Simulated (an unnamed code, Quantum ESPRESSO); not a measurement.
# STM maps of puckered SnSe, 1 layer, part 2 of 4

Wanted: constant-height and constant-current maps of puckered SnSe, 1 layer.

Quantum ESPRESSO 7.5; plane-wave DFT, PBE, GBRV ultrasoft pseudopotentials; geometry and cross-check by the unnamed code with PAW datasets.

So far. Step 2 (Relaxation with the unnamed code): The relaxation lowers the energy by 43 meV an atom.

## Step 3: SCF with pw.x

Both faces are alike, so no dipole correction is needed.

Level of this step: plane-wave DFT, PBE, GBRV ultrasoft pseudopotentials (Quantum ESPRESSO 7.5).

The input, scf.in:

```
&control
  prefix = 'scf'
  outdir = './out'
  pseudo_dir = './pseudo'
  calculation = 'scf'
  tprnfor = .true.
/
&system
  ibrav = 0
  nat = 4
  ntyp = 2
  ecutwfc = 40
  ecutrho = 200
  occupations = 'smearing'
  smearing = 'gaussian'
  degauss = 0.01
/
&electrons
  conv_thr = 1e-07
  mixing_beta = 0.4
  electron_maxstep = 120
  mixing_mode = 'local-TF'
/
ATOMIC_SPECIES
  Sn  118.7100  sn_pbe_v1.4.uspp.F.UPF
  Se  78.9710  se_pbe_v1.uspp.F.UPF
CELL_PARAMETERS angstrom
  4.40000000000000 0.00000000000000 0.00000000000000
  0.00000000000000 4.29000000000000 0.00000000000000
  0.00000000000000 0.00000000000000 18.79360000000000
ATOMIC_POSITIONS crystal
  Sn  0.026648386823 0.000000000000 0.426537440051
  Se  0.473351613177 0.500000000000 0.429231788655
  Se  0.973351613177 0.000000000000 0.570768211345
  Sn  0.526648386823 0.500000000000 0.573462559949
K_POINTS automatic
  8 8 1 0 0 0
```

The run is started by

```console
> OMP_NUM_THREADS=1 mpirun -n 4 pw.x -nk 4 -in scf.in > scf.out
```

Log:

```text
Program PWSCF v.7.5 starts
[citation notice left out]

     Parallel version (MPI & OpenMP), running on       4 processor cores
     Number of MPI processes:                 4
     Threads/MPI process:                     1

     MPI processes distributed on     1 nodes
[...]
Current dimensions of program PWSCF are:
     Max number of different atomic species (ntypx) = 10
     Max number of k-points (npk) =  40000
     Max angular momentum in pseudopotentials (lmaxx) =  4
     Message from routine setup:
     using ibrav=0 with symmetry is DISCOURAGED, use correct ibrav instead

     K-points division:     npool     =       4
     Subspace diagonalization in iterative solution of the eigenvalue problem:
     a serial algorithm will be used

     G-vector sticks info
     --------------------
     sticks:   dense  smooth     PW     G-vecs:    dense   smooth      PW
     Sum        1073     861    251               114255    81903   13075

     Using Slab Decomposition

     bravais-lattice index     =            0
     lattice parameter (alat)  =       8.3148  a.u.
     unit-cell volume          =    2393.9581 (a.u.)^3
     number of atoms/cell      =            4
     number of atomic types    =            2
     number of electrons       =        40.00
     number of Kohn-Sham states=           24
     kinetic-energy cutoff     =      40.0000  Ry
     charge density cutoff     =     200.0000  Ry
     scf convergence threshold =      1.0E-07
     mixing beta               =       0.4000
     number of iterations used =            8  local-TF  mixing
     Exchange-correlation= SLA  PW   PBE  PBE
                           (   1   4   3   4   0   0   0)

     celldm(1)=   8.314795  celldm(2)=   0.000000  celldm(3)=   0.000000
     celldm(4)=   0.000000  celldm(5)=   0.000000  celldm(6)=   0.000000

     crystal axes: (cart. coord. in units of alat)
               a(1) = (   1.000000   0.000000   0.000000 )
               a(2) = (   0.000000   0.975000   0.000000 )
               a(3) = (   0.000000   0.000000   4.271273 )

     reciprocal axes: (cart. coord. in units 2 pi/alat)
               b(1) = (  1.000000  0.000000  0.000000 )
               b(2) = (  0.000000  1.025641  0.000000 )
               b(3) = (  0.000000  0.000000  0.234122 )

     PseudoPot. # 1 for Sn read from file:
     ./pseudo/sn_pbe_v1.4.uspp.F.UPF
     Pseudo is Ultrasoft + core correction, Zval = 14.0
     Generated by new atomic code, or converted to UPF format
     Using radial grid of  891 points,  6 beta functions with:
                l(1) =   0
                l(2) =   0
                l(3) =   1
                l(4) =   1
                l(5) =   2
                l(6) =   2
     Q(r) pseudized with  8 coefficients,  rinner =    1.350   1.350   1.350
                                                       1.350   1.350

     PseudoPot. # 2 for Se read from file:
     ./pseudo/se_pbe_v1.uspp.F.UPF
     Pseudo is Ultrasoft + core correction, Zval =  6.0
     Generated by new atomic code, or converted to UPF format
     Using radial grid of  877 points,  6 beta functions with:
                l(1) =   0
                l(2) =   0
                l(3) =   1
                l(4) =   1
                l(5) =   2
                l(6) =   2
     Q(r) pseudized with  8 coefficients,  rinner =    1.300   1.300   1.300
                                                       1.300   1.300

     atomic species   valence    mass     pseudopotential
     Sn               14.00   118.71000     Sn( 1.00)
     Se                6.00    78.97100     Se( 1.00)

      4 Sym. Ops. (no inversion) found ( 2 have fractional translation)

   Cartesian axes

     site n.     atom                  positions (alat units)
         1        Sn     tau(   1) = (   0.0266484   0.0000000   1.8218577  )
         2        Se     tau(   2) = (   0.4733516   0.4875000   1.8333660  )
         3        Se     tau(   3) = (   0.9733516   0.0000000   2.4379067  )
         4        Sn     tau(   4) = (   0.5266484   0.4875000   2.4494150  )

     number of k points=    25  Gaussian smearing, width (Ry)=  0.0100
                       cart. coord. in units 2pi/alat
        k(    1) = (   0.0000000   0.0000000   0.0000000), wk =   0.0312500
        k(    2) = (   0.0000000   0.1282051   0.0000000), wk =   0.0625000
        k(    3) = (   0.0000000   0.2564103   0.0000000), wk =   0.0625000
        k(    4) = (   0.0000000   0.3846154   0.0000000), wk =   0.0625000
        k(    5) = (   0.0000000  -0.5128205   0.0000000), wk =   0.0312500
        k(    6) = (   0.1250000   0.0000000   0.0000000), wk =   0.0625000
        k(    7) = (   0.1250000   0.1282051   0.0000000), wk =   0.1250000
        k(    8) = (   0.1250000   0.2564103   0.0000000), wk =   0.1250000
        k(    9) = (   0.1250000   0.3846154   0.0000000), wk =   0.1250000
        k(   10) = (   0.1250000  -0.5128205   0.0000000), wk =   0.0625000
[...]
k(   25) = (  -0.5000000  -0.5128205   0.0000000), wk =   0.0312500

     Dense  grid:   114255 G-vectors     FFT dimensions: (  40,  40, 160)

     Smooth grid:    81903 G-vectors     FFT dimensions: (  36,  36, 144)

     Initial potential from superposition of free atoms

     starting charge      37.9998, renormalised to      40.0000

     negative rho (up, down):  4.052E-04 0.000E+00
     Starting wfcs are   26 randomized atomic wfcs

     Self-consistent Calculation

     iteration #  1     ecut=    40.00 Ry     beta= 0.40
     Davidson diagonalization with overlap
     ethr =  1.00E-02,  avg # of iterations =  3.1

     negative rho (up, down):  6.667E-03 0.000E+00

     total energy              =    -406.08939493 Ry
     estimated scf accuracy    <       1.24018977 Ry

     iteration #  2     ecut=    40.00 Ry     beta= 0.40
[...]
negative rho (up, down):  5.559E-02 0.000E+00

[...]
total energy              =    -405.56876213 Ry
     estimated scf accuracy    <       0.76770809 Ry

     iteration #  3     ecut=    40.00 Ry     beta= 0.40
[...]
negative rho (up, down):  4.112E-02 0.000E+00

[...]
total energy              =    -405.79696189 Ry
     estimated scf accuracy    <       0.06276039 Ry

     iteration #  4     ecut=    40.00 Ry     beta= 0.40
[...]
negative rho (up, down):  4.836E-02 0.000E+00

[...]
total energy              =    -405.80009565 Ry
     estimated scf accuracy    <       0.03579034 Ry

     iteration #  5     ecut=    40.00 Ry     beta= 0.40
[...]
negative rho (up, down):  4.826E-02 0.000E+00

[...]
total energy              =    -405.79927706 Ry
     estimated scf accuracy    <       0.01022722 Ry

     iteration #  6     ecut=    40.00 Ry     beta= 0.40
[...]
negative rho (up, down):  3.312E-02 0.000E+00

[...]
total energy              =    -405.80032299 Ry
     estimated scf accuracy    <       0.00474954 Ry

     iteration #  7     ecut=    40.00 Ry     beta= 0.40
[...]
negative rho (up, down):  2.677E-02 0.000E+00

[...]
total energy              =    -405.79611246 Ry
     estimated scf accuracy    <       0.00683150 Ry

     iteration #  8     ecut=    40.00 Ry     beta= 0.40
[...]
negative rho (up, down):  1.502E-02 0.000E+00

[...]
total energy              =    -405.79698560 Ry
     estimated scf accuracy    <       0.00073638 Ry

     iteration #  9     ecut=    40.00 Ry     beta= 0.40
[...]
c_bands:  1 eigenvalues not converged
[...]
negative rho (up, down):  5.768E-03 0.000E+00

[...]
total energy              =    -405.79670296 Ry
     estimated scf accuracy    <       0.00031849 Ry

     iteration # 10     ecut=    40.00 Ry     beta= 0.40
[...]
negative rho (up, down):  1.542E-03 0.000E+00

[...]
total energy              =    -405.79670873 Ry
     estimated scf accuracy    <       0.00014100 Ry

     iteration # 11     ecut=    40.00 Ry     beta= 0.40
[...]
c_bands:  1 eigenvalues not converged
[...]
negative rho (up, down):  6.559E-04 0.000E+00

[...]
total energy              =    -405.79671180 Ry
     estimated scf accuracy    <       0.00001239 Ry

     iteration # 12     ecut=    40.00 Ry     beta= 0.40
[...]
negative rho (up, down):  5.221E-04 0.000E+00

[...]
total energy              =    -405.79671546 Ry
     estimated scf accuracy    <       0.00000185 Ry

     iteration # 13     ecut=    40.00 Ry     beta= 0.40
[...]
negative rho (up, down):  4.311E-04 0.000E+00

[...]
total energy              =    -405.79671599 Ry
     estimated scf accuracy    <       0.00000082 Ry

     iteration # 14     ecut=    40.00 Ry     beta= 0.40
[...]
negative rho (up, down):  4.192E-04 0.000E+00

[...]
End of self-consistent calculation

          k = 0.0000 0.0000 0.0000 ( 10263 PWs)   bands (ev):

   -21.9673 -21.9599 -21.9593 -21.9534 -21.9527 -21.9287 -21.9245 -21.9221
   -21.9124 -21.9091 -14.0051 -12.9752  -6.9762  -5.9442  -4.1323  -3.7586
    -3.7063  -2.5137  -2.5088  -1.2717   0.8317   2.6139   3.0556   3.2177

          k = 0.0000 0.1282 0.0000 ( 10261 PWs)   bands (ev):

   -21.9655 -21.9603 -21.9585 -21.9553 -21.9508 -21.9291 -21.9246 -21.9212
   -21.9134 -21.9092 -13.9365 -12.9635  -7.1858  -6.2068  -4.1146  -3.6873
    -3.5053  -2.4898  -2.1623  -1.3257   0.8824   2.6112   2.8372   2.8572

          k = 0.0000 0.2564 0.0000 ( 10236 PWs)   bands (ev):

   -21.9627 -21.9622 -21.9577 -21.9557 -21.9470 -21.9303 -21.9243 -21.9188
   -21.9158 -21.9096 -13.7445 -12.9553  -7.6057  -6.8160  -3.9282  -3.4014
    -3.1041  -2.3281  -1.5212  -1.5057   1.0878   1.4030   1.9824   2.5985

          k = 0.0000 0.3846 0.0000 ( 10220 PWs)   bands (ev):

   -21.9648 -21.9635 -21.9557 -21.9536 -21.9419 -21.9329 -21.9232 -21.9187
   -21.9157 -21.9107 -13.4732 -13.0180  -7.8932  -7.4411  -3.5528  -2.9964
    -2.7781  -2.2418  -1.5963  -0.8897   0.3997   1.3238   1.4601   1.6665

          k = 0.0000-0.5128 0.0000 ( 10256 PWs)   bands (ev):

   -21.9652 -21.9652 -21.9535 -21.9535 -21.9368 -21.9368 -21.9213 -21.9213
   -21.9128 -21.9128 -13.2014 -13.2014  -7.8436  -7.8436  -3.1064  -3.1064
    -2.4564  -2.4564  -1.1303  -1.1303   0.6091   0.6091   1.3375   1.3375

          k = 0.1250 0.0000 0.0000 ( 10217 PWs)   bands (ev):

   -21.9666 -21.9599 -21.9594 -21.9539 -21.9513 -21.9288 -21.9239 -21.9219
   -21.9128 -21.9099 -13.9426 -12.9726  -7.1913  -6.2187  -4.1043  -3.6009
    -3.5304  -2.4454  -2.1640  -1.3438   0.8846   2.5240   2.7430   3.2162

[...]
the Fermi energy is    -0.1655 ev

!    total energy              =    -405.79671619 Ry
     estimated scf accuracy    <       0.00000002 Ry
     smearing contrib. (-TS)   =      -0.00000000 Ry
     internal energy E=F+TS    =    -405.79671619 Ry

     The total energy is F=E-TS. E is the sum of the following terms:
     one-electron contribution =   -1080.99171648 Ry
     hartree contribution      =     552.69393533 Ry
     xc contribution           =    -145.26280060 Ry
     ewald contribution        =     267.76386556 Ry

     convergence has been achieved in  14 iterations

     negative rho (up, down):  4.192E-04 0.000E+00

     Forces acting on atoms (cartesian axes, Ry/au):

     atom    1 type  1   force =     0.00006872    0.00000000   -0.00021609
     atom    2 type  2   force =    -0.00006872   -0.00000000   -0.00091963
     atom    3 type  2   force =    -0.00006872    0.00000000    0.00091963
     atom    4 type  1   force =     0.00006872   -0.00000000    0.00021609

     Total force =     0.001343     Total SCF correction =     0.000254
     SCF correction compared to forces is large: reduce conv_thr to get better values

[...]
=------------------------------------------------------------------------------=
   JOB DONE.
=------------------------------------------------------------------------------=
```

Hardware: 4 MPI ranks of Arm Neoverse V2, shared host.

Read from the output:

```
free energy  : -5521.1456 eV
Fermi energy : -0.1655 eV
```

Routines nest. By routine:

```
   routine  calls
     PWSCF      1
 electrons      1
   c_bands     14
   cegterg     98
     h_psi    593
      fftw  15492
  vloc_psi    593
  sum_band     14
   mix_rho     14
      ffts   1622
    calbec    719
      newd     15
add_vuspsi    593
     s_psi    593
```

## Step 4: Electrostatic potential

The electrostatic potential (plot_num = 11) is written and averaged over planes.

The input, pot.in:

```
&inputpp
  prefix = 'scf'
  outdir = './out'
  filplot = 'pot.dat'
  plot_num = 11
/
```

The run is started by

```console
> OMP_NUM_THREADS=1 mpirun -n 4 pp.x -in pot.in > pot.out
```

Log:

```text
[banner, memory and clock lines left out]
Program POST-PROC v.7.5 starts

          URL

     ./out/scf.save/

     IMPORTANT: XC functional enforced from input :
     Exchange-correlation= PBE
                           (   1   4   3   4   0   0   0)
     Any further DFT definition will be discarded
     Please, verify this is what you really want

     negative rho (up, down):  4.192E-04 0.000E+00

     Calling punch_plot, plot_num =  11
     Writing data to file  pot.dat
     Message from routine chdens:
     namelist plot not found or invalid, exiting
```

This step gave:

```
slope of the potential above                                          : 7.11e-5 eV/Å
upper vacuum line continued to the top atoms, over the Fermi level    : 3.862 eV
slope of the potential below                                          : -4.50e-5 eV/Å
lower vacuum line continued to the bottom atoms, over the Fermi level : 3.862 eV
vacuum level at the upper face over a Fermi level inside the gap      : 3.862 eV
vacuum level at the lower face over a Fermi level inside the gap      : 3.862 eV
```

Electrostatic potential energy of an electron; zero at the Fermi level, which the smearing puts inside the gap. Potential energy, planar mean against z:

z (Å), potential energy, planar mean (eV) and a bar from the least value:
```
      0.0        3.9 ##############################
      0.5        3.9 ##############################
      1.0        3.9 ##############################
      1.5        3.9 ##############################
      2.0        3.9 ##############################
      2.5        3.9 ##############################
      3.0        3.9 ##############################
      3.5        3.9 ##############################
      4.0        3.9 ##############################
      4.5        3.9 ##############################
      5.0        3.9 ##############################
      5.5        3.8 ##############################
      6.0        3.7 ##############################
      6.5        3.1 #############################
      7.0        0.9 ##########################
      7.5       -7.5 #############
      8.0      -16.4 
      8.5      -10.1 #########
      9.0       -0.4 ########################
      9.5        1.4 ##########################
     10.0       -3.3 ###################
     10.5      -14.3 ###
     11.0      -14.0 ####
     11.5       -3.1 ####################
     12.0        2.2 ############################
     12.5        3.5 #############################
     13.0        3.8 ##############################
     13.5        3.8 ##############################
     14.0        3.9 ##############################
     14.5        3.9 ##############################
     15.0        3.9 ##############################
     15.5        3.9 ##############################
     16.0        3.9 ##############################
     16.5        3.9 ##############################
     17.0        3.9 ##############################
     17.5        3.9 ##############################
     18.0        3.9 ##############################
     18.5        3.9 ##############################
```

The vacuum is flat to 0.1 meV/Å, so its level is well defined. Inside the slab the curve depends on the local part of the pseudopotentials; only the vacuum level has a meaning of its own.

(Part 2 of 4 ends here.)

[Logs are printed without paths, hosts, clocks, repeated set-up lines and the standing remarks that a program may print on its own settings, such as how far it seeks lower states.]

[Hosts, paths, dates, database ids (printed as entryN), source tags and the programs' standing remarks are cut or masked in the printed files.]

[Maps of the electrostatic potential energy from the unnamed code leave out the sawtooth potential of an applied field or a dipole correction, so their vacuum need not be flat; planar profiles and work functions include it.]
